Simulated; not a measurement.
# CaSe (001) on Al(100): work function and capacitance

How does CaSe (001) on Al(100) act as a gate dielectric or work-function layer?

Program: an electronic-structure code. Level of theory: plane-wave DFT, LDA, built-in PAW. Results are calculated unless marked as measured.

## 1. The structure

The cell holds 8 atoms: 8 Al. Cell: a = 4.186 Å, b = 4.186 Å, c = 23.917 Å, α = 90.0°, β = 90.0°, γ = 90.0°. Vacuum lies along c.

## 2. The bare metal

The metal alone, strained to the film's lattice, gives the work function from which the change is counted. The dipole correction removes the false field that a one-sided slab makes across the periodic vacuum, so each face gets a flat vacuum level of its own.

Contents of input.yaml:

```yaml
crystal:
  lattice:
    - [4.18607214, 0.0, 0.0]
    - [0.0, 4.18607214, 0.0]
    - [0.0, 0.0, 23.9165008891]
  atoms:
    - { symbol: Al, position: [0.0, 0.5, 0.3763092286] }
    - { symbol: Al, position: [0.5, 0.0, 0.3763092286] }
    - { symbol: Al, position: [0.0, 0.0, 0.4587697429] }
    - { symbol: Al, position: [0.5, 0.5, 0.4587697429] }
    - { symbol: Al, position: [0.0, 0.5, 0.5412302571] }
    - { symbol: Al, position: [0.5, 0.0, 0.5412302571] }
    - { symbol: Al, position: [0.0, 0.0, 0.6236907714] }
    - { symbol: Al, position: [0.5, 0.5, 0.6236907714] }
kpoints:
  mp_grid: { grid: [8, 8, 1] }
hamiltonian:
  xc: lda
scf:
  occupations: { method: fermi_dirac, width: 0.1 }
  convergence: { dr2_threshold: 1.0e-09 }
efield:
  axis: 3
  dipole_correction: true
  ramp_position: 0.97
  ramp_width: 0.06
relax:
  f_tol: 0.01
  max_steps: 90
  constraints: [{ sites: [0, 1, 2, 3] }]
output:
  write_potential: true
  write_density: true
  volumetric_format: npy
```

Started as:

```sh
$ dft run input.yaml --threads 4 --pin off --max-ram 12288MiB --backend cpu --events-out ev --progress --plain --runs-dir out
```

Numbers of over 12 decimals in the logs are rounded to 6 here.

The program printed:

```text
Engine: dft, aarch64-unknown-linux-gnu
Pseudopotentials: kind: paw
Pseudopotential: Al, paw, valence charge 3, recommended cutoff 420 eV (normal), Al.paw
Functional definition: SPW92
  exchange = slater_x
  correlation = pw_c
Crystal: 8 atoms, lattice volume = 419.094 Å³
Basis set: ecut = 420 eV, 8103 PW (Γ)
Bands: 20, of which v1, the nominal top of the filled ones, is band 12 counted from 1 (11 counted from 0)
Symmetry: 16 space group operations
k-points: 15 of 64
Non-local potential: Al, projectors of the file, l = 0: 2, l = 1: 2, l = 2: 1
PAW form: soft (Blöchl's): semilocal exchange-correlation on the pseudo side does not see the compensation charge
PAW frozen core: Al, regenerated for the run's functional, and the local potential with it (the file was generated under x = pbe(κ = 0.804, μ = 0.219515), c = pbe(β = 0.066725))
PAW one-centre angular grid: Al, 110 points (default); XC on 64 Gauss nodes
Initial density: superposition of atomic densities (neutral atoms: chi_scale 0, normalization atom), corrected by the library's trained network
Initial wavefunctions: pseudopotential atomic-orbital guess
Functional: x = slater, c = lda
SCF iter   1: F=—  HF=-4100.220305 eV  |F-HF|=—  |Δ(HF+E_count)|=         —  Δρ=2.00e-3  dr2=4.00e-2  ethr=1.77e-3  p=0.000 e·Å  D=3.63e-15 V/Å  ΔV_dip=-0.00 eV  dr2_dipole=5.18e-8  V_vac-E_F(+/−)=4.44/4.44 eV  ⟨swp⟩=8.7  Hψ=2104  notcnv=0
efield: sawtooth ramp at fractional position 0.9700 (set: `efield.ramp_position`, or a place that a band, a saddle search or an elastic batch's reference lends), width 0.0600; the density the first Hamiltonian is built on has a dipole p = 0.000 e·Å; the dipole correction subtracts the counter field D = 3.63e-15 V/Å, which shifts the + side's vacuum level by -0.00 eV against the − side's; the planar-averaged density in the ramp window peaks in size at 1.2e-5 e/Å³
preconditioner: auto → LDOS  [metal: Δε(μ)=0.172 eV  Ē_g=5.889 eV  σ=0.100 eV  W_gap=0.36  n_scr=32 (ndim 8)  ℏωp=8.9 eV  f_vac=0.544  D(μ)=3.82/eV (n_scr^D=8)  β→1.0]
SCF iter   2: F=—  HF=-4100.213775 eV  |F-HF|=—  |Δ(HF+E_count)|=   6.53e-3  Δρ=3.89e-4  dr2=4.98e-4  ethr=1.67e-4  p=0.000 e·Å  D=1.65e-5 V/Å  ΔV_dip=-0.00 eV  dr2_dipole=6.41e-7  V_vac-E_F(+/−)=4.55/4.55 eV  ⟨swp⟩=2.3  Hψ=521  notcnv=0
SCF iter   3: F=—  HF=-4100.214171 eV  |F-HF|=—  |Δ(HF+E_count)|=   3.96e-4  Δρ=7.95e-5  dr2=1.41e-4  ethr=2.08e-6  p=-0.000 e·Å  D=-1.52e-5 V/Å  ΔV_dip=0.00 eV  dr2_dipole=2.09e-9  V_vac-E_F(+/−)=4.55/4.55 eV  ⟨swp⟩=2.4  Hψ=530  notcnv=0
SCF iter   4: F=—  HF=-4100.214166 eV  |F-HF|=—  |Δ(HF+E_count)|=   5.24e-6  Δρ=1.86e-5  dr2=2.81e-6  ethr=5.89e-7  p=0.000 e·Å  D=8.34e-7 V/Å  ΔV_dip=-0.00 eV  dr2_dipole=1.50e-9  V_vac-E_F(+/−)=4.55/4.55 eV  ⟨swp⟩=1.9  Hψ=344  notcnv=0
SCF iter   5: F=—  HF=-4100.214198 eV  |F-HF|=—  |Δ(HF+E_count)|=   3.23e-5  Δρ=4.24e-6  dr2=1.07e-7  ethr=1.17e-8  p=-0.000 e·Å  D=-5.04e-7 V/Å  ΔV_dip=0.00 eV  dr2_dipole=2.98e-11  V_vac-E_F(+/−)=4.55/4.55 eV  ⟨swp⟩=2.7  Hψ=555  notcnv=0
SCF iter   6: F=—  HF=-4100.214199 eV  |F-HF|=—  |Δ(HF+E_count)|=   1.65e-7  Δρ=1.04e-6  dr2=7.86e-9  ethr=4.46e-10  p=0.000 e·Å  D=6.89e-8 V/Å  ΔV_dip=-0.00 eV  dr2_dipole=2.75e-12  V_vac-E_F(+/−)=4.55/4.55 eV  ⟨swp⟩=2.3  Hψ=499  notcnv=0
SCF iter   7: F=-4100.214199 eV  HF=-4100.214199 eV  |F-HF|=3.20e-10  |Δ(HF+E_count)|=   9.24e-9  Δρ=1.91e-7  dr2=2.80e-10  ethr=4.17e-12  p=-0.000 e·Å  D=-8.54e-8 V/Å  ΔV_dip=0.00 eV  dr2_dipole=3.69e-13  V_vac-E_F(+/−)=4.55/4.55 eV  ⟨swp⟩=8.9  Hψ=1862  notcnv=0
SCF 1 converged in 7 iterations: F = -4100.214199 eV  dr2 = 2.80e-10
  greatest PAW one-centre occupation: 0.495 electrons in one spin orbital (limit 2), on the Al atom at site 1 (counted from 0), in its partial waves of l = 0
relax step   1: F+E_penalty+E_count = -4100.21419864 eV  Δ(F+E_penalty+E_count) = +0.000e0 eV  max|allowed force component| = 4.804e-2 eV/Å  Δτ_max = 0.0000 Å  (7 SCF iters, accepted)
Initial density: handed on by an earlier stage of this run
Initial wavefunctions: those handed on with the density
iter 1 solved again at ethr=2.29e-5 eV; its pass at ethr=3.10e-3 eV (dr2=5.49e-3 eV) is discarded
SCF iter   1: F=—  HF=-4100.215436 eV  |F-HF|=—  |Δ(HF+E_count)|=         —  Δρ=3.53e-4  dr2=5.48e-3  ethr=2.29e-5  p=-0.000 e·Å  D=-8.52e-8 V/Å  ΔV_dip=0.00 eV  dr2_dipole=7.50e-4  V_vac-E_F(+/−)=4.56/4.56 eV  ⟨swp⟩=2.0  Hψ=1160  notcnv=0
efield: sawtooth ramp at fractional position 0.9700 (set: `efield.ramp_position`, or a place that a band, a saddle search or an elastic batch's reference lends), width 0.0600; the density the first Hamiltonian is built on has a dipole p = -0.000 e·Å; the dipole correction subtracts the counter field D = -8.52e-8 V/Å, which shifts the + side's vacuum level by +0.00 eV against the − side's; the planar-averaged density in the ramp window peaks in size at 1.3e-7 e/Å³
preconditioner: auto → LDOS  [metal: Δε(μ)=0.169 eV  Ē_g=5.891 eV  σ=0.100 eV  W_gap=0.35  n_scr=32 (ndim 8)  ℏωp=8.9 eV  f_vac=0.539  D(μ)=3.85/eV (n_scr^D=8)  β→1.0]
SCF iter   2: F=—  HF=-4100.214819 eV  |F-HF|=—  |Δ(HF+E_count)|=   6.17e-4  Δρ=9.21e-5  dr2=1.60e-4  ethr=2.28e-5  p=0.000 e·Å  D=1.77e-4 V/Å  ΔV_dip=-0.00 eV  dr2_dipole=2.49e-5  V_vac-E_F(+/−)=4.55/4.56 eV  ⟨swp⟩=1.2  Hψ=311  notcnv=0
SCF iter   3: F=—  HF=-4100.214853 eV  |F-HF|=—  |Δ(HF+E_count)|=   3.40e-5  Δρ=2.66e-5  dr2=8.07e-6  ethr=6.66e-7  p=0.000 e·Å  D=1.54e-5 V/Å  ΔV_dip=-0.00 eV  dr2_dipole=6.50e-9  V_vac-E_F(+/−)=4.55/4.55 eV  ⟨swp⟩=2.5  Hψ=495  notcnv=0
SCF iter   4: F=—  HF=-4100.214855 eV  |F-HF|=—  |Δ(HF+E_count)|=   1.74e-6  Δρ=5.31e-6  dr2=4.96e-7  ethr=3.36e-8  p=0.000 e·Å  D=4.97e-5 V/Å  ΔV_dip=-0.00 eV  dr2_dipole=3.44e-8  V_vac-E_F(+/−)=4.55/4.56 eV  ⟨swp⟩=2.1  Hψ=489  notcnv=0
SCF iter   5: F=—  HF=-4100.214886 eV  |F-HF|=—  |Δ(HF+E_count)|=   3.16e-5  Δρ=1.37e-6  dr2=3.51e-8  ethr=2.07e-9  p=0.000 e·Å  D=3.02e-5 V/Å  ΔV_dip=-0.00 eV  dr2_dipole=5.41e-9  V_vac-E_F(+/−)=4.56/4.56 eV  ⟨swp⟩=2.7  Hψ=541  notcnv=0
SCF iter   6: F=—  HF=-4100.214886 eV  |F-HF|=—  |Δ(HF+E_count)|=   1.95e-8  Δρ=3.44e-7  dr2=3.11e-9  ethr=1.46e-10  p=0.000 e·Å  D=2.94e-5 V/Å  ΔV_dip=-0.00 eV  dr2_dipole=4.78e-10  V_vac-E_F(+/−)=4.56/4.56 eV  ⟨swp⟩=2.0  Hψ=392  notcnv=0
SCF iter   7: F=-4100.214886 eV  HF=-4100.214886 eV  |F-HF|=2.91e-11  |Δ(HF+E_count)|=  9.04e-10  Δρ=5.66e-8  dr2=2.21e-11  ethr=4.17e-12  p=0.000 e·Å  D=2.93e-5 V/Å  ΔV_dip=-0.00 eV  dr2_dipole=1.98e-12  V_vac-E_F(+/−)=4.56/4.56 eV  ⟨swp⟩=8.1  Hψ=1721  notcnv=0
SCF 2 converged in 7 iterations: F = -4100.214886 eV  dr2 = 2.21e-11
  greatest PAW one-centre occupation: 0.495 electrons in one spin orbital (limit 2), on the Al atom at site 7 (counted from 0), in its partial waves of l = 0
relax step   2: F+E_penalty+E_count = -4100.21488619 eV  Δ(F+E_penalty+E_count) = -6.875e-4 eV  max|allowed force component| = 1.101e-2 eV/Å  Δτ_max = 0.0228 Å  (7 SCF iters, accepted)
SCF iter   1: F=—  HF=-4100.214975 eV  |F-HF|=—  |Δ(HF+E_count)|=         —  Δρ=8.79e-5  dr2=3.25e-4  ethr=1.56e-5  p=0.000 e·Å  D=2.93e-5 V/Å  ΔV_dip=-0.00 eV  dr2_dipole=3.72e-5  V_vac-E_F(+/−)=4.55/4.55 eV  ⟨swp⟩=2.1  Hψ=816  notcnv=0
efield: sawtooth ramp at fractional position 0.9700 (set: `efield.ramp_position`, or a place that a band, a saddle search or an elastic batch's reference lends), width 0.0600; the density the first Hamiltonian is built on has a dipole p = 0.000 e·Å; the dipole correction subtracts the counter field D = 2.93e-5 V/Å, which shifts the + side's vacuum level by -0.00 eV against the − side's; the planar-averaged density in the ramp window peaks in size at 1.4e-7 e/Å³
preconditioner: auto → LDOS  [metal: Δε(μ)=0.166 eV  Ē_g=5.887 eV  σ=0.100 eV  W_gap=0.36  n_scr=32 (ndim 8)  ℏωp=8.9 eV  f_vac=0.539  D(μ)=3.79/eV (n_scr^D=8)  β→1.0]
SCF iter   2: F=—  HF=-4100.214938 eV  |F-HF|=—  |Δ(HF+E_count)|=   3.73e-5  Δρ=2.25e-5  dr2=9.82e-6  ethr=1.36e-6  p=-0.000 e·Å  D=-1.55e-5 V/Å  ΔV_dip=0.00 eV  dr2_dipole=1.68e-6  V_vac-E_F(+/−)=4.56/4.55 eV  ⟨swp⟩=1.2  Hψ=429  notcnv=0
SCF iter   3: F=—  HF=-4100.214936 eV  |F-HF|=—  |Δ(HF+E_count)|=   1.74e-6  Δρ=7.10e-6  dr2=7.94e-7  ethr=4.09e-8  p=0.000 e·Å  D=3.80e-5 V/Å  ΔV_dip=-0.00 eV  dr2_dipole=5.20e-9  V_vac-E_F(+/−)=4.55/4.55 eV  ⟨swp⟩=2.0  Hψ=496  notcnv=0
SCF iter   4: F=—  HF=-4100.214968 eV  |F-HF|=—  |Δ(HF+E_count)|=   3.23e-5  Δρ=1.10e-6  dr2=9.96e-9  ethr=3.31e-9  p=0.000 e·Å  D=3.01e-5 V/Å  ΔV_dip=-0.00 eV  dr2_dipole=2.28e-9  V_vac-E_F(+/−)=4.55/4.55 eV  ⟨swp⟩=2.5  Hψ=454  notcnv=0
SCF iter   5: F=-4100.214968 eV  HF=-4100.214968 eV  |F-HF|=2.96e-10  |Δ(HF+E_count)|=   1.57e-8  Δρ=2.81e-7  dr2=9.31e-10  ethr=4.17e-12  p=0.000 e·Å  D=3.41e-5 V/Å  ΔV_dip=-0.00 eV  dr2_dipole=1.78e-10  V_vac-E_F(+/−)=4.55/4.55 eV  ⟨swp⟩=9.1  Hψ=1925  notcnv=0
SCF 3 converged in 5 iterations: F = -4100.214968 eV  dr2 = 9.31e-10
relax step   3: F+E_penalty+E_count = -4100.21496828 eV  Δ(F+E_penalty+E_count) = -8.209e-5 eV  max|allowed force component| = 9.744e-4 eV/Å  Δτ_max = 0.0059 Å  (5 SCF iters, accepted)
NSCF: frozen V_eff on 15 k-points
the band table was solved once a step of the walk had ended and its energy, with any forces and stress, was formed, with the checks that follow a solve (2115 applications of the Hamiltonian). They found nothing against the state; the energy, forces and stress were not computed again (output.eigenvalues in the input reference)
WARN: The output density's exchange-correlation potential varies sharply where the density is thin. Do not read a vacuum level from v_tot or v_xc, or from such a field of the output density. On a cell that repeats whose density bears no net charge and no dipole along the vacuum's axis use v_es (v_loc + v_h of the components); under efield.dipole_correction with no amplitude use v_es + v_field, which holds any externa [...]
SCF converged after 5 iterations
Free energy (F): -4100.214968 eV
Harris-Foulkes:  -4100.214968 eV  (|F-HF|=2.96e-10)
Internal energy: -4100.089289 eV  (E = F + TS)
E sigma→0 (E₀):  -4100.152129 eV
Entropy (-TS):   -0.125679 eV (-15.710 meV/atom)
Fermi energy:    -0.586385 eV
Dipole field:    D = 0.000022 V/Å  (p = 0.000050 e·Å, saw-weighted, corrected)
Work function:   Φ+ = 4.5541 eV   Φ− = 4.5546 eV
Levels:          The Fermi level and band energies are counted from a zero that moves with the ramp; work functions are not
--- Per-component energies (eV) ---
  E_band       = -108.879075
  E_kinetic    = 167.747661
  E_local      = -5254.091040  (includes V_loc(G=0)·N_el)
  E_nonlocal   = 88.802375
  E_hartree    = 2571.496717
  E_xc         = -306.182696
  E_vxc        = -223.350611  (∫ρ·V_xc dr)
  E_paw        = -3544.902148  (= ΣΔE_a)
  E_vpaw       = -30.980079  (= ΣTr[D̂ρ^β])
  E_aug_tail   = -0.000029  (compensation charges beyond the density's cutoff)
  E_efield     = 0.000000  (sawtooth field / dipole correction)
  E_vefield    = 0.000004  (∫n·V_field dr)
  E_ewald      = 2176.594138
  E_core_change = 0.445732  (= ΣΔE_core)
  E_smearing   = -0.125679  (= −TS)
  E_closure    = 0.000000  (closes the sum)
  Σ components = -4100.214968   (vs F -4100.214968, Δ=0.00e0)
--- Forces (eV/Å), atoms counted from 1 ---
  atom   1  Al     0.00000000    -0.00000000    -0.00865878
  atom   2  Al     0.00000000    -0.00000000    -0.00865878
  atom   3  Al    -0.00000000     0.00000000     0.00812588
  atom   4  Al     0.00000000     0.00000000     0.00812588
  atom   5  Al    -0.00000000     0.00000000    -0.00039763
  atom   6  Al     0.00000000     0.00000000    -0.00039763
  atom   7  Al     0.00000000    -0.00000000     0.00097440
  atom   8  Al     0.00000000     0.00000000     0.00097440
  max |Σ_I F_I| component: 8.77e-5 eV/Å
--- Band table (eV; the first three rows and the last of 15) ---
  k-point 0: bands = [... 8 lower, -2.0242, -1.8555, -1.8555, -0.6965, -0.6945, 0.2359, 0.2359, 1.3457, ... 4 higher]
  k-point 1: bands = [... 8 lower, -1.9034, -1.7344, -1.1248, -0.6833, -0.3941, 0.3568, 0.8863, 1.2213, ... 4 higher]
  k-point 2: bands = [... 8 lower, -1.6542, -1.5419, -1.3708, -0.2237, 0.0668, 0.7193, 1.1398, 1.8023, ... 4 higher]
  k-point 14: bands = [... 8 lower, -3.1827, -3.1827, -3.1810, -3.1810, -0.3296, -0.3296, -0.3287, -0.3287, ... 4 higher]
--- Relaxed structure (3 steps of the walk, 3 accepted, 0 SCFs on fresh bases) ---
  F+E_penalty+E_count = -4100.21496828 eV   max|allowed force component| = 9.744e-4 eV/Å
  atoms:
    - { symbol: Al, position: [0.0, 0.5, 0.376309] }
    - { symbol: Al, position: [0.5, 0.0, 0.376309] }
    - { symbol: Al, position: [0.0, 0.0, 0.458770] }
    - { symbol: Al, position: [0.5, 0.5, 0.458770] }
    - { symbol: Al, position: [0, 0.5, 0.540499] }
    - { symbol: Al, position: [0.5, 0, 0.540499] }
    - { symbol: Al, position: [0, 0, 0.623102] }
    - { symbol: Al, position: [0.5, 0.5, 0.623102] }
```

The job ended after 7.8 s (4 threads of Arm Neoverse V1, shared host; peak memory 0.56 GiB).

The steps of the relaxation:

```tsv
step	energy less that of the first step (eV)	largest force component (eV/Å)
1	0.0000	0.0480
2	-0.0007	0.0110
3	-0.0008	0.0010
```

Forces are held to the 16 operations that the run works with; a distortion that breaks them can't arise in this run.

The atoms that moved most (Å):

```tsv
atom	dx	dy	dz	length
Al5	0.000	0.000	-0.017	0.017
Al6	0.000	0.000	-0.017	0.017
Al7	0.000	0.000	-0.014	0.014
Al8	0.000	0.000	-0.014	0.014
```

This step gave:

- energy at zero smearing: -4100.1521 eV
- work function, upper face: 4.554 eV
- dipole along the normal: 5.03e-5 e·Å

Running mean over 1.972 and then 2.96 Å of the planar mean; the ramp of the sawtooth is left out. The electron's electrostatic potential energy less the Fermi level by z:

```tsv
z (Å)	electron's electrostatic potential energy less the Fermi level (eV)
3	4.55
4	4.55
5	4.52
6	4.22
7	2.69
8	-0.0343
9	-2.68
10	-4.08
11	-4.31
12	-4.34
13	-4.30
14	-4.00
15	-2.45
16	0.247
17	2.91
18	4.29
19	4.53
20	4.55
```

The relaxation took 3 steps and lowered the energy by 7.7e-4 eV; the largest force on the free atoms ends at 9.7e-4 eV/Å.

The work function of the upper face is 4.55 eV.

[end of part 1 of 4]

[Logs are printed without paths, hosts, clocks, repeated set-up lines and the standing remarks that a program may print on its own settings, such as how far it seeks lower states.]

[Hosts, paths, dates, database ids (printed as entryN), source tags and the programs' standing remarks are cut or masked in the printed files.]

[Maps of the electrostatic potential energy from the program leave out the sawtooth potential of an applied field or a dipole correction, so their vacuum need not be flat; planar profiles and work functions include it.]
